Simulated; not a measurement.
# A ladder of settings on glassy CaAl2SiO6 (160 atoms), part 3 of 4

One fixed geometry of glassy CaAl2SiO6 (160 atoms) is solved on a ladder of settings. A setting counts as converged where the r.m.s. difference of forces stays under 1 % of the r.m.s. force.

Kohn-Sham DFT, PBE, PAW (set soft_2), plane waves.

The cell: 32 Al, 16 Ca, 96 O and 16 Si. The quench rate of 20 K/ps is many orders above laboratory rates. The starting topology of bonds comes from the classical model. Only the Γ point is sampled, in a cell whose shortest periodic width is 13 Å.

So far. Step 7 (Norm-conserving potentials (1240 eV)): Forces differ from the reference by 14 meV/Å r.m.s., 1.1 % of their size; the pressure by -0.073 GPa. It took 81 s and 14 cycles; the reference's time can't be set against it, since the two runs asked for unlike analyses. Step 8 (Cutoff 250 eV): Forces differ from the reference by 138 meV/Å r.m.s., 11 % of their size, far over a tolerance of 1 %; the energy by +1178 meV/atom, the pressure by +2.7 GPa and the gap by -0.089 eV.

**9. Changed: magnetization.spin_polarized = true and starting moments = "other"**

Changed here: magnetization.spin_polarized = true and starting moments = "other".

The input, input.yaml:

```yaml
crystal:
  lattice:
    - [12.5986, 0.0, 0.0]
    - [0.0, 12.5986, 0.0]
    - [0.0, 0.0, 12.5986]
  atoms:
    - { symbol: Al, position: [0.78385, 0.82443, 0.82247], spin: 0.2 }
    - { symbol: Al, position: [0.31551, 0.63503, 0.79234], spin: 0.2 }
    - { symbol: Al, position: [0.88939, 0.13568, 0.24024], spin: 0.2 }
    - { symbol: Al, position: [0.41823, 0.24451, 0.2419], spin: 0.2 }
    - { symbol: Al, position: [0.86191, 0.1382, 0.76397], spin: 0.2 }
    - { symbol: Al, position: [0.17794, 0.78415, 0.67079], spin: 0.2 }
    - { symbol: Al, position: [0.28415, 0.37545, 0.44509], spin: 0.2 }
    - { symbol: Al, position: [0.16421, 0.42197, 0.1446], spin: 0.2 }
    - { symbol: Al, position: [0.82584, 0.55921, 0.46712], spin: 0.2 }
    - { symbol: Al, position: [0.55435, 0.14155, 0.40306], spin: 0.2 }
    - { symbol: Al, position: [0.00448, 0.57289, 0.06673], spin: 0.2 }
    - { symbol: Al, position: [0.09951, 0.71388, 0.2681], spin: 0.2 }
    - { symbol: Al, position: [0.42658, 0.13386, 0.77771], spin: 0.2 }
    - { symbol: Al, position: [0.19913, 0.23394, 0.83714], spin: 0.2 }
    - { symbol: Al, position: [0.19903, 0.15899, 0.06928], spin: 0.2 }
    - { symbol: Al, position: [0.48434, 0.96298, 0.59903], spin: 0.2 }
    - { symbol: Al, position: [0.90087, 0.86888, 0.23483], spin: 0.2 }
    - { symbol: Al, position: [0.59305, 0.1525, 0.92118], spin: 0.2 }
    - { symbol: Al, position: [0.62767, 0.18734, 0.63013], spin: 0.2 }
    - { symbol: Al, position: [0.38359, 0.27416, 0.9816], spin: 0.2 }
    - { symbol: Al, position: [0.23828, 0.04092, 0.71729], spin: 0.2 }
    - { symbol: Al, position: [0.53574, 0.77118, 0.43612], spin: 0.2 }
    - { symbol: Al, position: [0.78334, 0.19131, 0.45819], spin: 0.2 }
    - { symbol: Al, position: [0.13406, 0.21064, 0.27753], spin: 0.2 }
    - { symbol: Al, position: [0.71607, 0.74644, 0.61316], spin: 0.2 }
    - { symbol: Al, position: [0.65266, 0.98913, 0.72629], spin: 0.2 }
    - { symbol: Al, position: [0.58847, 0.89561, 0.95139], spin: 0.2 }
    - { symbol: Al, position: [0.30379, 0.61547, 0.06304], spin: 0.2 }
    - { symbol: Al, position: [0.36361, 0.17157, 0.58675], spin: 0.2 }
    - { symbol: Al, position: [0.76449, 0.52646, 0.11078], spin: 0.2 }
    - { symbol: Al, position: [0.68474, 0.57586, 0.83721], spin: 0.2 }
    - { symbol: Al, position: [0.32475, 0.8503, 0.45961], spin: 0.2 }
    [... 122 atom lines left out ...]
    - { symbol: Si, position: [0.34489, 0.98578, 0.96392], spin: 0.2 }
    - { symbol: Si, position: [0.03932, 0.39627, 0.917], spin: 0.2 }
    - { symbol: Si, position: [0.92673, 0.02198, 0.55256], spin: 0.2 }
    - { symbol: Si, position: [0.29355, 0.02354, 0.26859], spin: 0.2 }
    - { symbol: Si, position: [0.67554, 0.43838, 0.62677], spin: 0.2 }
    - { symbol: Si, position: [0.96728, 0.80058, 0.98874], spin: 0.2 }
kpoints:
  mp_grid: { grid: [1, 1, 1] }
hamiltonian:
  xc: pbe
scf:
  occupations: { method: fermi_dirac, width: 0.05 }
output:
  forces: true
  stress: true
  populations: true
  dos:
    method: { smearing: { sigma: 0.1 } }
    de: 0.1
    projected: { site_lists: { Al: [Al], Ca: [Ca], O: [O], Si: [Si] } }
  eigenvalues: true
magnetization:
  spin_polarized: true
```

The run is started by

```sh
$ dft run input.yaml --threads 16 --pin off --max-ram 31232MiB --backend cpu --events-out ev --progress --plain --runs-dir out
```

Numbers of over 12 decimals in the logs are rounded to 6 here.

Output:

```text
[...]
Crystal: 160 atoms, lattice volume = 1999.709 Å³
Basis set: ecut = 420 eV, 39127 PW (Γ), exchange–correlation on 180×180×180 points (8 copies of the dense FFT grid, shifted against one another)
Bands: 624, of which v1, the nominal top of the filled ones, is band 448 counted from 1 (447 counted from 0)
Symmetry: 1 space group operations
[...]
k-points: 1
[...]
Starting moments: Σ|m| = 32 μB on 160 of 160 sites
[...]
SCF iter   1: F=—  HF=-111213.437710 eV  |F-HF|=—  |Δ(HF+E_count)|=         —  Δρ=6.02e-2 (↑4.06e-2 ↓6.02e-2)  dr2=2.79e2  dr2_m=4.07e0  M=1.686 μB ∫|m|=3.604 μB  β_m=0.30  ethr=3.10e-3  ⟨swp⟩=9.0  Hψ=6488  notcnv=0  defer=178
[...]
SCF iter   3: F=—  HF=-111131.247351 eV  |F-HF|=—  |Δ(HF+E_count)|=    2.80e1  Δρ=1.79e-2 (↑1.79e-2 ↓1.52e-2)  dr2=1.88e1  dr2_m=1.14e0  M=0.000 μB ∫|m|=1.242 μB  β_m=0.30  ethr=3.10e-3  ⟨swp⟩=5.0  Hψ=2881  notcnv=0  defer=316
[...]
SCF iter   7: F=—  HF=-111127.563171 eV  |F-HF|=—  |Δ(HF+E_count)|=   6.20e-2  Δρ=2.34e-3 (↑2.08e-3 ↓2.34e-3)  dr2=3.36e-2  dr2_m=8.11e-2  M=0.000 μB ∫|m|=0.466 μB  β_m=0.30  ethr=1.00e-5  ⟨swp⟩=3.5  Hψ=1721  notcnv=0  defer=316
[...]
spin-set hold released at iteration 7 (site moments contracting): the magnetisation degrees of freedom join the quasi-Newton model from the next iteration; the mixer history was flushed
SCF iter   8: F=—  HF=-111127.588282 eV  |F-HF|=—  |Δ(HF+E_count)|=   2.51e-2  Δρ=1.69e-3 (↑1.52e-3 ↓1.69e-3)  dr2=2.11e-2  dr2_m=4.27e-2  M=0.000 μB ∫|m|=0.368 μB  β_m=0.65  ethr=3.75e-6  ⟨swp⟩=1.0  Hψ=932  notcnv=0  defer=316
SCF iter   9: F=—  HF=-111127.625691 eV  |F-HF|=—  |Δ(HF+E_count)|=   3.74e-2  Δρ=1.60e-4 (↑1.60e-4 ↓1.36e-4)  dr2=2.10e-3  dr2_m=1.09e-4  M=0.000 μB ∫|m|=0.058 μB  β_m=0.75  ethr=2.35e-6  ⟨swp⟩=2.0  Hψ=1832  notcnv=0  defer=316
[...]
SCF iter  14: F=—  HF=-111127.628465 eV  |F-HF|=—  |Δ(HF+E_count)|=   1.65e-6  Δρ=2.74e-6 (↑2.35e-6 ↓2.74e-6)  dr2=4.09e-7  dr2_m=2.46e-8  M=0.000 μB ∫|m|=0.001 μB  β_m=0.79  ethr=2.33e-10  ⟨swp⟩=2.0  Hψ=1596  notcnv=0  defer=316
SCF iter  15: F=-111127.628465 eV  HF=-111127.628465 eV  |F-HF|=2.45e-8  |Δ(HF+E_count)|=   1.55e-7  Δρ=1.18e-6 (↑1.16e-6 ↓1.18e-6)  dr2=9.63e-8  dr2_m=8.35e-10  M=0.000 μB ∫|m|=0.000 μB  ethr=1.12e-11  ⟨swp⟩=18.0  Hψ=7981  notcnv=0
SCF 1 converged in 15 iterations: F = -111127.628465 eV  dr2 = 9.63e-8
[...]
WARN: the starting moments were not kept: the SCF closed with an absolute magnetisation of 1.4e-4 μB, where they sum to 32 μB in size (160 sites). That is at most 0.1 of that sum. Measured as dr2_m measures the in/out step, that magnetisation stands 2.0e-10 eV from none, [...]
SCF converged after 15 iterations
Magnetization: 0.0000 μB (448.0000 up, 448.0000 down)
Absolute magnetization: 0.0001 μB (∫|ρ↑−ρ↓|, with the PAW one-centre terms)
[...]
Per-site moments (μB) at R_I (Å): [(8.433576905997604e-8, 0.701504), (9.114356887850745e-8, 0.685230), (8.519778995058403e-8, 0.689096), (1.116955714947023e-7, 0.696258), (8.509571651196032e-8, 0.709769), [...]
Free energy (F): -111127.628465 eV
[...]
Internal energy: -111127.628465 eV  (E = F + TS)
E sigma→0 (E₀):  -111127.628465 eV
Fermi energy:    7.009516 eV
[...]
Σ components = -111127.628465   (vs F -111127.628465, Δ=0.00e0)
--- Forces (eV/Å), atoms counted from 1 ---
  atom   1  Al    -1.38173322    -0.28978104    -0.67381441
  atom   2  Al     0.20013320    -1.41797685     1.76763751
  atom   3  Al    -0.29522527    -0.48948307     1.57987728
  atom   4  Al    -2.79743903     0.22727959     0.92084291
[...]
atom 160  Si     0.46918104     1.49106065     0.96275687
  max |Σ_I F_I| component: 9.46e-5 eV/Å
--- Stress (GPa, compression-positive) ---
        7.776224       1.498794       1.891835
        1.498791       6.482988      -1.227039
        1.891828      -1.227031       2.308536
  P = ⅓ Tr σ = 5.5226 GPa (55.226 kbar)
--- Band table (eV) ---
[...]
--- Löwdin populations: 160 sites ---
  site symbol       q [e]    m [muB]
     0     Al      1.7090     0.0000
     1     Al      1.6907     0.0000
     2     Al      1.7382     0.0000
[...]
159     Si      2.2779     0.0000
  spilling = 0.011976 (of n_electrons = 896.000000)
```

It took 40 s on 16 threads of Arm Neoverse V2, shared host; peak memory 5.9 GiB; 10 min of CPU time.

The program notes that starting moments were not kept.

Forces differ from the reference by 0.019 meV/Å r.m.s., 0.0015 % of their size. It took 40 s and 15 cycles; the reference's time can't be set against it, since the two runs asked for unlike analyses.

**10. All settings compared**

Differences are against the plane-wave reference (Kohn-Sham DFT, PBE, PAW (set soft_2), plane waves), whose r.m.s. force component is 1.23 eV/Å. Energies are set beside the reference only for runs with its functional, potentials and electron count. The program adds a Pulay correction for the finite basis to its stress, so pressure follows the cutoff otherwise than in a code without one. Times are for 16 threads of Arm Neoverse V2, shared host. The reference's time includes grids, which some other runs skip.

| run | Δ force, r.m.s. (meV/Å) | share of r.m.s. force (%) | Δ energy (meV/atom) | Δ pressure (GPa) | Δ gap (eV) | cycles | time | host memory (GiB) |
| --- | --- | --- | --- | --- | --- | --- | --- | --- |
| reference | - | - | - | - | - | 10 | 18 s | 3.4 |
| support functions high | 0.651 | 0.0528 | -4.55 | -0.0012 | 4.0e-4 | 20 | 6.4 min | 18 |
| spin polarised § | 0.017 | 0.0014 | 0 | 0 | 0 | 17 | 26 s | 5.3 |
| cutoff 350 eV | 7.97 | 0.646 | 53.3 | -0.0932 | -0.008 | 10 | 13 s | 2.8 |
| support functions low | 0.877 | 0.071 | -4.42 | 0.0059 | 0 | 13 | 57 s | 4.8 |
| norm-conserving potentials (1240 eV) | 14.0 | 1.13 | - | -0.0726 | -0.0032 | 14 | 81 s | 13 |
| cutoff 250 eV | 138 | 11.2 | 1178 | 2.74 | -0.0889 | 11 | 10 s | 1.9 |
| magnetization.spin_polarized = true and starting moments = "other" | 0.019 | 0.0015 | 0 | 0 | 0 | 15 | 40 s | 5.9 |

§ No starting moments were typed, so this run doesn't test for magnetism.

**11. What the reference run shows**

The comparisons rest on this run, so its electronic structure is set out here.

Neighbours are counted within 2.33 Å (O-Al), 2.98 Å (O-Ca), 2.12 Å (O-Si).

Length of the force by element and coordination:

| element | coordination | atoms | mean length of the force (eV/Å) | spread | least | most |
| --- | --- | --- | --- | --- | --- | --- |
| Al | all | 32 | 1.99 | 0.696 | 0.722 | 3.86 |
| Al | 4 | 27 | 2.00 | 0.711 | 0.722 | 3.86 |
| Al | 5 | 2 | 1.35 | 0.490 | 0.857 | 1.84 |
| Al | 6 | 3 | 2.26 | 0.325 | 1.94 | 2.70 |
| Ca | all | 16 | 1.07 | 0.344 | 0.444 | 1.78 |
| Ca | 5 | 3 | 0.883 | 0.0988 | 0.743 | 0.955 |
| Ca | 6 | 12 | 1.14 | 0.369 | 0.444 | 1.78 |
| Ca | 7 | 1 | 0.809 | 0 | 0.809 | 0.809 |
| O | all | 96 | 1.84 | 0.902 | 0.286 | 5.44 |
| O | 2 | 17 | 1.99 | 0.748 | 0.633 | 3.60 |
| O | 3 | 56 | 1.77 | 0.896 | 0.514 | 5.44 |
| O | 4 | 23 | 1.87 | 1.00 | 0.286 | 4.68 |
| Si | all | 16 | 2.97 | 1.29 | 0.786 | 5.28 |

Löwdin charges by element and coordination (they lack the spilled electrons, 0.067 e an atom on average):

| element | coordination | atoms | mean charge (e) | spread | least | most |
| --- | --- | --- | --- | --- | --- | --- |
| Al | all | 32 | 1.28 | 0.0506 | 1.18 | 1.38 |
| Al | 4 | 27 | 1.28 | 0.0537 | 1.18 | 1.38 |
| Al | 5 | 2 | 1.30 | 0.0308 | 1.27 | 1.33 |
| Al | 6 | 3 | 1.26 | 0.0115 | 1.25 | 1.28 |
| Ca | all | 16 | 1.80 | 0.0151 | 1.77 | 1.82 |
| Ca | 5 | 3 | 1.80 | 0.0069 | 1.79 | 1.81 |
| Ca | 6 | 12 | 1.80 | 0.0168 | 1.77 | 1.82 |
| Ca | 7 | 1 | 1.81 | 0 | 1.81 | 1.81 |
| O | all | 96 | -0.899 | 0.0787 | -1.14 | -0.787 |
| O | 2 | 17 | -0.843 | 0.0265 | -0.915 | -0.787 |
| O | 3 | 56 | -0.892 | 0.0687 | -1.09 | -0.793 |
| O | 4 | 23 | -0.959 | 0.0882 | -1.14 | -0.816 |
| Si | all | 16 | 1.71 | 0.0252 | 1.67 | 1.75 |

States in the cell by windows of 1 eV, zero at the Fermi level; the larger projections on atomic orbitals stand beside the total:

| from (eV) | to (eV) | total | O p | Al p |
| --- | --- | --- | --- | --- |
| -14 | -11 | 0.0 | 0.0 | 0.0 |
| -11 | -10 | 9.6 | 6.5 | 0.2 |
| -10 | -9 | 15.3 | 10.8 | 0.4 |
| -9 | -8 | 31.7 | 23.8 | 1.1 |
| -8 | -7 | 50.7 | 39.3 | 2.9 |
| -7 | -6 | 64.7 | 52.0 | 5.1 |
| -6 | -5 | 94.8 | 81.4 | 5.4 |
| -5 | -4 | 102.7 | 93.0 | 3.6 |
| -4 | -3 | 114.3 | 107.1 | 2.2 |
| -3 | -2 | 74.6 | 70.9 | 1.0 |
| -2 | -1 | 17.6 | 16.8 | 0.3 |
| -1 | 1 | 0.0 | 0.0 | 0.0 |
| 1 | 2 | 2.1 | 0.1 | 0.1 |
| 2 | 3 | 12.4 | 0.9 | 1.4 |
| 3 | 4 | 48.5 | 2.8 | 5.4 |
| 4 | 5 | 75.8 | 4.0 | 8.6 |

Between -26 and -14 eV lie 288 more states.

The levels nearest the highest filled one (over half full), pooled over k-points and spins:

| level less the highest filled one (eV) | occupation |
| --- | --- |
| -0.257 | 2 |
| -0.173 | 2 |
| -0.109 | 2 |
| -0.0826 | 2 |
| -0.0317 | 2 |
| 0 | 2 |
| 3.13 | 0 |
| 3.73 | 0 |
| 3.94 | 0 |
| 4.27 | 0 |
| 4.31 | 0 |
| 4.41 | 0 |

Electrostatic potential energy in the bc plane at fractional x = 0.086, with atoms of Al and Ca and O and Si within 0.2 Å of it. With pseudopotentials it is smooth inside the atoms' cores, unlike the true potential.

Values in eV, 13 rows by 16 columns, each cell a mean:
```
  9   8   4   9   9  -1 -16  -4   8   9  11  10  -2 -33   0   9
  1   9  10   9   8  -9 -16   1   9  10  11  10   8   1   6  -2
 -3   5   3  10   9   1   5   9  10  10  11  10   9   9   6  -7
  8  10  11  11  10   7   4   6   9  10  10   8   7   8   9   8
 11  10  10   7  -3   4  -1   4   8  11 -15 -23   6   7  11  11
 10   6 -10 -14 -24   5   7   8   9  10   6   3   8   9  10  10
  7  -2 -18 -11   8  11  10   7   6   8   7   5   5   7   7   6
 -5   7   7   7  10  10   6 -18 -25  -7  -6   6   6   5  -8 -24
 -9   7   4  -1   5   9   2 -22 -23  -5  -9  -3   2   6 -11 -30
  7   9   0  -9   0   9 -16 -24   7   9  -3  -3  -5   8   6   4
 11  11   8   6   8   8   2   3  10  -5 -23   1   6  10  10  10
 11  10   6   9  10   8   2  -1   5   3   3  11  11  11  11  11
 11 -10 -27   7  10   9  -7 -32   0   4   9  11   9   6  11  11
```
Columns run along b (12.6 Å; values clipped at the 3rd and 97th percentile), rows up along c (12.6 Å). Atoms in or near the plane, at fractional coordinates: Al at (0.71, 0.27), Ca at (0.96, 0.37), O at (0.13, 0.03), O at (0.84, 0.95), O at (0.68, 0.64), O at (0.44, 0.27), O at (0.45, 0.03), Si at (0.50, 0.38).

Valence density in the bc plane at fractional x = 0.086, with atoms of Al and Ca and O and Si within 0.2 Å of it. It is the smooth field of the valence electrons, not physical close to the nuclei.

Values in e/Å³, 13 rows by 16 columns, each cell a mean:
```
0.0 0.4 0.7 0.1 0.1 0.2 0.5 0.7 0.2 0.0 0.0 0.1 1.0 5.0 1.0 0.0
0.2 0.1 0.2 0.1 0.2 1.3 0.8 0.1 0.0 0.0 0.0 0.0 0.2 0.8 0.3 0.4
0.5 0.7 1.0 0.1 0.2 1.0 0.5 0.1 0.0 0.0 0.0 0.0 0.0 0.0 0.1 0.7
0.1 0.2 0.3 0.1 0.0 0.1 0.1 0.1 0.0 0.0 0.3 0.4 0.1 0.1 0.2 0.2
0.0 0.0 0.1 0.5 1.4 0.3 0.3 0.1 0.0 0.1 2.8 3.6 0.3 0.1 0.1 0.1
0.1 0.3 0.3 1.4 3.6 0.5 0.1 0.1 0.0 0.1 0.6 0.7 0.1 0.0 0.0 0.0
0.3 1.0 0.5 0.3 0.2 0.1 0.1 0.3 0.1 0.1 0.1 0.1 0.0 0.0 0.0 0.1
0.6 0.1 0.2 0.3 0.1 0.0 0.2 0.4 0.3 1.1 1.5 0.2 0.0 0.0 0.7 2.7
0.8 0.1 0.1 0.2 0.1 0.1 0.7 1.1 0.3 1.0 1.4 0.2 0.2 0.2 1.0 3.7
0.1 0.2 0.2 0.3 0.1 0.2 2.7 3.7 0.3 0.2 0.4 0.1 0.2 0.1 0.1 0.1
0.0 0.1 0.1 0.1 0.2 0.1 0.3 0.4 0.1 1.7 3.4 0.4 0.1 0.0 0.0 0.0
0.0 0.2 0.4 0.1 0.1 0.1 0.3 0.7 0.2 0.6 0.9 0.1 0.0 0.0 0.0 0.0
0.1 2.1 4.2 0.4 0.0 0.1 1.5 4.8 0.8 0.1 0.1 0.1 0.2 0.4 0.1 0.0
```
Columns run along b (12.6 Å), rows up along c (12.6 Å). Atoms in or near the plane, at fractional coordinates: Al at (0.71, 0.27), Ca at (0.96, 0.37), O at (0.13, 0.03), O at (0.84, 0.95), O at (0.68, 0.64), O at (0.44, 0.27), O at (0.45, 0.03), Si at (0.50, 0.38).

Mean Löwdin charges: Al +1.28, Ca +1.80, O -0.90, Si +1.71 e (they miss 1.2 % of the electrons, so they add up to more than the cell's charge).

(Continued in part 4 of 4.)

[Logs are printed without paths, hosts, clocks, repeated set-up lines and the standing remarks that a program may print on its own settings, such as how far it seeks lower states.]

[Hosts, paths, dates, database ids (printed as entryN), source tags and the programs' standing remarks are cut or masked in the printed files.]
